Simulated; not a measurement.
## Generalised stacking fault on (111) (glide set) of a Ge-Si solid solution (72 atoms): a reference run and its variants

The cell holds 72 atoms: 51 Ge and 21 Si. Its edges and angles: a = 6.849 Å, b = 11.862 Å, c = 19.704 Å, α = 90.0°, β = 83.3°, γ = 90.0°. It derives from Ge and Si. Diamond-structure Ge lattice (a = 5.5919 Å, the value set for the mixture), cell with z along [111], 1 x 3 x 2 periods; the third cell vector is tilted by 0.333 of 1/2[11-2] and lengthened by 0.2 Å, so the cell holds one fault (glide set); displaced by a Gaussian of 0.01 Å; 21 of 72 Ge sites given to Si at random (lattice constant by Vegard's rule between Ge and Si).

Geometry: as in the input.

Reference run: Kohn-Sham DFT, PBE, PAW (set soft_2), plane waves, cutoff 420 eV, k-mesh 2×1×1, gaussian smearing of 0.025 eV.

* r.m.s. force component: 0.467 eV/Å
* pressure: 2.159 GPa
* gap (highest filled to lowest empty level): 0.2033 eV
* SCF cycles: 13
* time: 1.9 min on 4 threads of Arm Neoverse V1, shared host

Variants, in no order:
A. functional r2SCAN (500 eV)
B. Γ point alone
C. cutoff 200 eV
D. cutoff 300 eV
E. support functions medium

Q: Order the variants from the smallest to the largest r.m.s. change of the forces.

E, D, A, C, B.

| variant | Δ force, r.m.s. (meV/Å) | share of r.m.s. force (%) |
| --- | --- | --- |
| E. support functions medium | 0.183 | 0.0392 |
| D. cutoff 300 eV | 4.35 | 0.931 |
| A. functional r2SCAN (500 eV) | 29.8 | 6.37 |
| C. cutoff 200 eV | 124 | 26.6 |
| B. Γ point alone | 189 | 40.4 |

[Hosts, paths, dates, database ids (printed as entryN), source tags and the programs' standing remarks are cut or masked in the printed files.]
